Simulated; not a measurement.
# NbB2/AlN/Cd: conductance for both polarities, part 3 of 6

Wanted: the change of resistance of NbB2/AlN/Cd with the barrier's polarity. The lower electrode is NbB2 AlB2(0001), the upper one Cd hcp(0001); the barrier is AlN wurtzite(0001) (whole bilayers). In the first transport cell, after relaxation, the nearest pair of electrode and barrier is Nb–N at 2.61 Å, at a slant, at the lower face and Cd–Al at 3.12 Å, at a slant, at the upper one. All share a net of side 3.12 Å, which strains the lower electrode by +0.3 %, the upper one by +3.0 % and the barrier by -0.3 %, against typed lattice constants near PBE's. The first steps treat the bulk electrodes alone.

PBE DFT, plane waves, PAW files (the session's first sound run).

So far. Step 4 (Relaxation, box 41.1 Å, polarity N face on the lower …): The largest force component on a free atom ends at 0.0046 eV/Å. The work functions of the outer faces are 6.22 and 3.92 eV.

## 5. T(E) of the junction, polarity N face on the lower electrode, gap between the electrodes 12.69 Å

This step: PBE DFT, plane waves, PAW files; ballistic transmission by layer matching between semi-infinite leads.

System of this step: NbB2/AlN/Cd. The cell holds 35 atoms: 6 Nb, 10 B, 4 N, 4 Al and 11 Cd. Cell: a = 3.120 Å, b = 3.120 Å, c = 69.799 Å, α = 90.0°, β = 90.0°, γ = 120.0°. Regions: left electrode, 16 atoms (6 Nb and 10 B); barrier, 8 atoms (4 N and 4 Al); right electrode, 11 atoms (11 Cd). Vacuum lies along c.

The relaxed core is set between ideal electrode layers (this cell holds 8 atomic planes between the electrodes; where that differs from the relaxed slab, whole periods were copied in or cut out without a new relaxation), which the solver continues as semi-infinite leads. A wide energy window on a coarse mesh (12×12) shows where the Fermi level lies against the barrier's bands; the projected density of states shows how far the metals' states reach in.

The input, input.yaml:

```yaml
crystal:
  lattice:
    - [3.12, 0.0, 0.0]
    - [-1.56, 2.7019992598, 0.0]
    - [0.0, 0.0, 69.7988720238]
  atoms:
    - { symbol: Nb, position: [0.0, 0.0, 0.1002881536] }
    - { symbol: B, position: [0.33333333, 0.66666667, 0.1240770769] }
    - { symbol: B, position: [0.66666667, 0.33333333, 0.1240770769] }
    - { symbol: Nb, position: [0.0, 0.0, 0.1478660002] }
    - { symbol: B, position: [0.33333333, 0.66666667, 0.1716549235] }
    - { symbol: B, position: [0.66666667, 0.33333333, 0.1716549235] }
    - { symbol: Nb, position: [0.0, 0.0, 0.1954438468] }
    - { symbol: B, position: [0.33333333, 0.66666667, 0.2192327701] }
    - { symbol: B, position: [0.66666667, 0.33333333, 0.2192327701] }
    - { symbol: Nb, position: [0.0, 0.0, 0.2430216934] }
    - { symbol: B, position: [0.33333333, 0.66666667, 0.2668106167] }
    - { symbol: B, position: [0.66666667, 0.33333333, 0.2668106167] }
    - { symbol: Nb, position: [0.0, 0.0, 0.29059954] }
    - { symbol: B, position: [0.33333333, 0.66666667, 0.3143884633] }
    - { symbol: B, position: [0.66666667, 0.33333333, 0.3143884633] }
    - { symbol: Nb, position: [0.0, 0.0, 0.3362167647] }
    - { symbol: "N", position: [0.33333333, 0.66666667, 0.3633078838] }
    - { symbol: Al, position: [0.66666667, 0.33333333, 0.3724264733] }
    - { symbol: "N", position: [0.66666667, 0.33333333, 0.3996866958] }
    - { symbol: Al, position: [0.33333333, 0.66666667, 0.4084685385] }
    - { symbol: "N", position: [0.33333333, 0.66666667, 0.4357395548] }
    - { symbol: Al, position: [0.66666667, 0.33333333, 0.4445631389] }
    - { symbol: "N", position: [0.66666667, 0.33333333, 0.4719186543] }
    - { symbol: Al, position: [0.33333333, 0.66666667, 0.4813963396] }
    - { symbol: Cd, position: [0.66666667, 0.33333333, 0.5179722478] }
    - { symbol: Cd, position: [0.33333333, 0.66666667, 0.5550661606] }
    - { symbol: Cd, position: [0.66666667, 0.33333333, 0.5933601257] }
    - { symbol: Cd, position: [0.33333333, 0.66666667, 0.6316540908] }
    - { symbol: Cd, position: [0.66666667, 0.33333333, 0.6699480559] }
    - { symbol: Cd, position: [0.33333333, 0.66666667, 0.7082420209] }
    - { symbol: Cd, position: [0.66666667, 0.33333333, 0.746535986] }
    - { symbol: Cd, position: [0.33333333, 0.66666667, 0.7848299511] }
    - { symbol: Cd, position: [0.66666667, 0.33333333, 0.8231239162] }
    - { symbol: Cd, position: [0.33333333, 0.66666667, 0.8614178813] }
    - { symbol: Cd, position: [0.66666667, 0.33333333, 0.8997118464] }
kpoints:
  mp_grid: { grid: [12, 12, 1] }
scf:
  occupations: { method: fermi_dirac, width: 0.1 }
  max_iter: 150
hamiltonian:
  xc: pbe
output:
  transmission:
    kmesh: [12, 12]
    e_range: [-3, 3]
    de: 0.1
    leads: [[6, 9], [29, 31]]
  dos: { projected: true, e_range: [-6, 5], de: 0.05 }
  write_potential: true
  write_density: true
  volumetric_format: npy
  elf: true
```

On the command line:

```
$ dft run input.yaml --threads 4 --pin off --max-ram 10240MiB --backend cpu --events-out ev --progress --plain --runs-dir out
```

Numbers of over 12 decimals in the logs are rounded to 6 here.

The log of the run:

```text
[...]
Crystal: 35 atoms, lattice volume = 588.421 Å³
Basis set: ecut = 420 eV, 11429 PW (Γ)
Bands: 216, of which v1, the nominal top of the filled ones, is band 180 counted from 1 (179 counted from 0)
Symmetry: 6 space group operations
[...]
k-points: 19 of 144 (time reversal used)
[...]
SCF iter   1: F=—  HF=-123377.250587 eV  |F-HF|=—  |Δ(HF+E_count)|=         —  Δρ=9.37e-3  dr2=1.90e2  ethr=1.77e-3  ⟨swp⟩=9.7  Hψ=18332  notcnv=0  defer=74
[...]
SCF iter  10: F=-123376.769463 eV  HF=-123376.769463 eV  |F-HF|=4.39e-8  |Δ(HF+E_count)|=   1.45e-8  Δρ=1.25e-6  dr2=5.70e-8  ethr=2.78e-11  ⟨swp⟩=15.7  Hψ=15822  notcnv=0
SCF 1 converged in 10 iterations: F = -123376.769463 eV  dr2 = 5.70e-8
[...]
transmission: 103 of 1026 steps passed
transmission: 207 of 1026 steps passed
[...]
transmission: 1026 of 1026 steps passed
WARN: The output density's exchange-correlation potential varies sharply where the density is thin. Do not read a vacuum level from v_tot or v_xc, or from such a field of the output density. On a cell that repeats whose density bears no net charge and no dipole along the vacuum's axis use v_es (v_loc + v_h of the components); under efield.dipole_correction with no amplitude use v_es + v_field, which holds any externa [...]
SCF converged after 10 iterations
Free energy (F): -123376.769463 eV
[...]
Internal energy: -123376.384589 eV  (E = F + TS)
E sigma→0 (E₀):  -123376.577026 eV
Entropy (-TS):   -0.384874 eV (-10.996 meV/atom)
Fermi energy:    11.545876 eV
[...]
--- Band table (eV; the first three rows and the last of 19) ---
  k-point 0: bands = [... 176 lower, 10.2403, 10.2403, 10.5107, 10.6150, 10.6150, 10.8388, 10.8388, 11.0278, ... 32 higher]
  k-point 1: bands = [... 176 lower, 10.3759, 10.4010, 10.5238, 10.6646, 10.7942, 10.8263, 10.9778, 10.9953, ... 32 higher]
  k-point 2: bands = [... 176 lower, 10.1080, 10.5777, 10.9188, 10.9830, 11.0414, 11.1190, 11.2368, 11.4088, ... 32 higher]
  k-point 18: bands = [... 176 lower, 11.6193, 11.7385, 11.7808, 11.8270, 11.8391, 12.0232, 12.1504, 12.1880, ... 32 higher]
--- Transmission ---
  basis      : 73 plane waves across, 54 finite elements along
  points     : 19, standing for a mesh of 12 x 12
  energies   : 61 from -3.000000 to 3.000000 eV about the Fermi level, 0.100000 eV apart; the leads are filled to 0.000000 eV, and channels, transmission and decay are at 0.000000 eV
  crystal 0  : Nb1B2, at the sites [6, 9], period 3.3209 Å, over 16.60 Å; its Hamiltonian steps by up to 31.5 meV: too much for a lead, lay more layers or, if its atoms are ordered, name the step of that order
    offset         : up to 0.0000 Å between an atom of the period and one for which it stands
    channels       : 1.326389e0 a spin
    conductance    : none, the energies end too early or step too widely for 300 K: set another output.transmission.e_range or a lower de, or, where they end at an eighth of basis.ecutwfc, a higher one
    slowest decay  : 0.0582 /Å at (0.3333, 0.3333)
  crystal 1  : Cd2, at the sites [29, 31], period 5.3458 Å, over 26.73 Å; its Hamiltonian steps by up to 10.3 meV
[...]
channels       : 1.006944e0 a spin
[...]
slowest decay  : 0.0104 /Å at (0.4167, 0.1667)
  junction   : crystal 0 to crystal 1, 16.71 to 46.12 Å
    transmission   : 7.691512e-4 a spin
[...]
```

Elapsed: 3.1 min, on 4 threads of Arm Neoverse V2, shared host; peak memory 4.2 GiB; 12 min of CPU time.

In the SCF lines HF is the Harris–Foulkes energy and dr2 the Hartree energy of the density residual, in eV; the loop may stop once dr2 is under the threshold and the program's other checks hold. Hψ counts applications of the Hamiltonian.

This step gave:

| Property | Result |
| --- | --- |
| free energy | -123376.7695 eV |
| Fermi energy | 11.55 eV |
| level to which the leads are filled | 0 eV from the Fermi level |
| transmission at the Fermi level (a spin, zone mean) | 7.69e-4 |
| channels of the lower lead | 1.326 |
| channels of the upper lead | 1.007 |
| potential step in the lower lead | 31.5 meV |
| potential step in the upper lead | 10.3 meV |

One spin. Table of transmission, zone mean by energy, zero at the Fermi level:

energy (eV), log10 transmission, zone mean and a bar from the least value:
```
    -3.00       -2.6 #############
    -2.70       -2.9 ##########
    -2.40       -3.2 ########
    -2.10       -4.1 
    -1.90       -4.0 #
    -1.60       -3.7 ####
    -1.30       -3.5 #####
    -1.00       -3.7 ####
    -0.70       -3.4 #######
    -0.40       -3.2 ########
    -0.10       -3.3 #######
     0.00       -3.1 #########
     0.10       -2.8 ###########
     0.40       -2.9 ##########
     0.60       -1.4 #######################
     0.70       -2.0 ##################
     1.00       -2.3 ################
     1.30       -1.8 ###################
     1.60       -1.4 #######################
     1.90       -1.7 #####################
     2.00       -1.3 ########################
     2.10       -1.5 ######################
     2.40       -1.5 #######################
     2.70       -0.7 #############################
     3.00       -0.6 ##############################
```

One spin. Table of open channels, zone mean by energy, zero at the Fermi level:

| energy (eV) | lower lead | upper lead |
| --- | --- | --- |
| -3.00 | 0.604 | 0.840 |
| -2.70 | 0.646 | 0.840 |
| -2.40 | 0.521 | 0.854 |
| -2.10 | 0.271 | 0.917 |
| -1.90 | 0.215 | 1.05 |
| -1.60 | 0.438 | 1.05 |
| -1.30 | 0.521 | 1.01 |
| -1.00 | 0.701 | 0.799 |
| -0.70 | 0.993 | 0.799 |
| -0.40 | 1.08 | 0.743 |
| -0.10 | 1.24 | 0.951 |
| 0.00 | 1.33 | 1.01 |
| 0.10 | 1.35 | 1.09 |
| 0.40 | 1.75 | 0.924 |
| 0.70 | 1.96 | 1.19 |
| 1.00 | 1.91 | 1.22 |
| 1.30 | 2.16 | 1.34 |
| 1.60 | 1.78 | 1.38 |
| 1.90 | 1.72 | 1.42 |
| 2.10 | 1.85 | 1.38 |
| 2.40 | 2.02 | 1.30 |
| 2.70 | 2.08 | 1.65 |
| 3.00 | 1.81 | 1.51 |

Transmission over k1 and k2. At 0.0000 eV from the Fermi level.

Ten even steps from '0' (0.00 × 1e-3) to '9' (3.91 × 1e-3):
```
100000010440
900010009404
100000000144
901000001090
100006600001
000006160000
110000660000
909010000010
144100000000
940490001000
104401000000
019191019191
```
Columns: k1 (b1) from -0.5 to 0.417; rows upwards: k2 (b2) from -0.5 to 0.417.

Open channels of the lower lead over k1 and k2. At 0.0000 eV from the Fermi level.

Ten even steps from '_' (0.00) to '@' (5.00):
```
::__::::::::__::::::::::
::::__==::==__::::::__::
==::============::==::::
::::::==**::**==::::::::
::::====::****::====::::
______==****@@****==____
::::::====::****::====::
::::::::::==**::**==::::
==::::==::============::
::::__::::::__==::==__::
::::::::::::__::::::::__
__::::==::::__::::==::::
```
Columns: k1 (b1) from -0.5 to 0.417; rows upwards: k2 (b2) from -0.5 to 0.417.

Open channels of the upper lead over k1 and k2. At 0.0000 eV from the Fermi level.

Values, 12 rows by 12 columns:
```
2.00 0.00 1.00 1.00 1.00 1.00 0.00 2.00 0.00 2.00 2.00 0.00
1.00 1.00 0.00 0.00 1.00 0.00 0.00 1.00 1.00 2.00 3.00 2.00
1.00 1.00 0.00 1.00 1.00 1.00 1.00 0.00 1.00 1.00 2.00 2.00
1.00 1.00 1.00 1.00 1.00 1.00 1.00 1.00 1.00 1.00 1.00 0.00
2.00 1.00 0.00 1.00 1.00 1.00 1.00 1.00 1.00 0.00 1.00 2.00
2.00 0.00 0.00 1.00 1.00 1.00 1.00 1.00 1.00 1.00 0.00 0.00
2.00 2.00 1.00 0.00 1.00 1.00 1.00 1.00 1.00 1.00 0.00 1.00
1.00 0.00 1.00 1.00 1.00 1.00 1.00 1.00 1.00 1.00 1.00 1.00
1.00 2.00 2.00 1.00 1.00 0.00 1.00 1.00 1.00 1.00 0.00 1.00
1.00 2.00 3.00 2.00 1.00 1.00 0.00 0.00 1.00 0.00 0.00 1.00
2.00 0.00 2.00 2.00 0.00 2.00 0.00 1.00 1.00 1.00 1.00 0.00
2.00 2.00 1.00 1.00 1.00 2.00 2.00 2.00 1.00 1.00 1.00 2.00
```
Columns: k1 (b1) from -0.5 to 0.417; rows upwards: k2 (b2) from -0.5 to 0.417.

Projected DOS an atom over height of the atomic layer and energy from the Fermi level. Layers: Nb B2 Nb B2 Nb B2 Nb B2 Nb B2 Nb N Al N Al N Al N Al Cd Cd Cd Cd Cd Cd Cd Cd Cd Cd Cd; projections on atoms miss part of the total, and the computed bands can run out at the top of the range; a column is the mean of 2 neighbouring layers, the last of those left over.

Ten even steps from '_' (0.00 states/eV) to '@' (1.12 states/eV), each cell a mean:
```
______________________________
::::::::::::........__________
++==----====--::--..__________
**==----====::----::__________
########%%**::--::..__________
--######**##..____..__________
**++******##______::__________
%%**++++++++______::..........
##++++++==++______::..........
##======--**______............
##::------++______::..........
%%::::::::--______..__........
==........::______............
::..____....______..........::
--..........______..::....::::
--::::::::--______..::::::::::
------------__::--..::......::
====++++++==++****..::..::::::
++**##****%%%%@@##::........::
--****##**@@****++::::..::::::
--====--==##====++............
::--------**==----............
```
Columns: height of the atomic layer (Å) from 7.83 to 61.5 (not evenly spaced); rows upwards: energy from the Fermi level (eV) from -6 to 5.05.

Valence density in the ca plane at fractional y = 0.333, with atoms of B and Al and N and Cd within 0.2 Å of it. It is the smooth field of the valence electrons, not physical close to the nuclei.

Ten even steps from '0' (0.00 × 1e-1 e/Å³) to '9' (9.72 × 1e-1 e/Å³), each cell a mean:
```
00000000000000001123334665333334665333334565
00000000000000000122236666422235666422235666
00000000000000000112246546422236546422235546
00000000000000001122235776422235776422235676
00000000000000001123334554333334565333334565
00000000000000001257544444357643444357643444
00000000000000001379743443469843444469853444
00000000000000001256534444356543444346643444
```
Columns run along c (16.0 Å, from fractional 0.00 to 0.23 of the cell), rows up along a (3.1 Å). Atoms in or near the plane, at fractional coordinates: B at (0.12, 0.67), B at (0.17, 0.67), B at (0.22, 0.67).

ELF in the ca plane at fractional y = 0.333, with atoms of B and Al and N and Cd within 0.2 Å of it. It is the smooth field of the valence electrons, not physical close to the nuclei.

Ten even steps from '0' (0.01) to '9' (0.87), each cell a mean:
```
22236777532235777532211355312689985113663136
43356425653356424754432210005996796201100069
53466102653466202665542200005982386200000069
42357535642356535654332221004897896212210059
21235777521225777522211356422578985124664225
23324676323323666323311578741135542246787311
24423565324423565335411578741011211256787410
23324676323323676323311578731246652136787312
```
Columns run along c (16.0 Å, from fractional 0.24 to 0.46 of the cell), rows up along a (3.1 Å). Atoms in or near the plane, at fractional coordinates: B at (0.27, 0.67), B at (0.31, 0.67), Al at (0.37, 0.67), N at (0.40, 0.67), Al at (0.44, 0.67).

Electrostatic potential energy in the ca plane at fractional y = 0.333, with atoms of B and Al and N and Cd within 0.2 Å of it. With pseudopotentials it is smooth inside the atoms' cores, unlike the true potential.

Ten even steps from '0' (-37 eV) to '9' (16 eV), each cell a mean:
```
99999999999999999988888778888888767888888767
99999999999999999999986114888886104888886203
99999999999999999999984003899985002799985001
99999999999999999999986215888886215888887314
99999999999999999888888778887888778887888778
99999999999999999866688888865678888875678888
99999999999999998764578888764578888764578888
99999999999999999876688888876678888876678888
```
Columns run along c (16.0 Å, from fractional 0.00 to 0.23 of the cell; values clipped at the 3rd and 97th percentile), rows up along a (3.1 Å). Atoms in or near the plane, at fractional coordinates: B at (0.12, 0.67), B at (0.17, 0.67), B at (0.22, 0.67).

At the Fermi level the transmission is 7.7e-4, as a zone mean for one spin on this coarse mesh. At the Fermi level the layers of this cell's barrier hold from 0.0083 to 0.32 states an eV and atom. In the worse lead the potential repeats within 32 meV, which the program flags as too much for a lead, so G carries that doubt.

(Part 3 of 6 ends here.)

[Logs are printed without paths, hosts, clocks, repeated set-up lines and the standing remarks that a program may print on its own settings, such as how far it seeks lower states.]

[Hosts, paths, dates, database ids (printed as entryN), source tags and the programs' standing remarks are cut or masked in the printed files.]
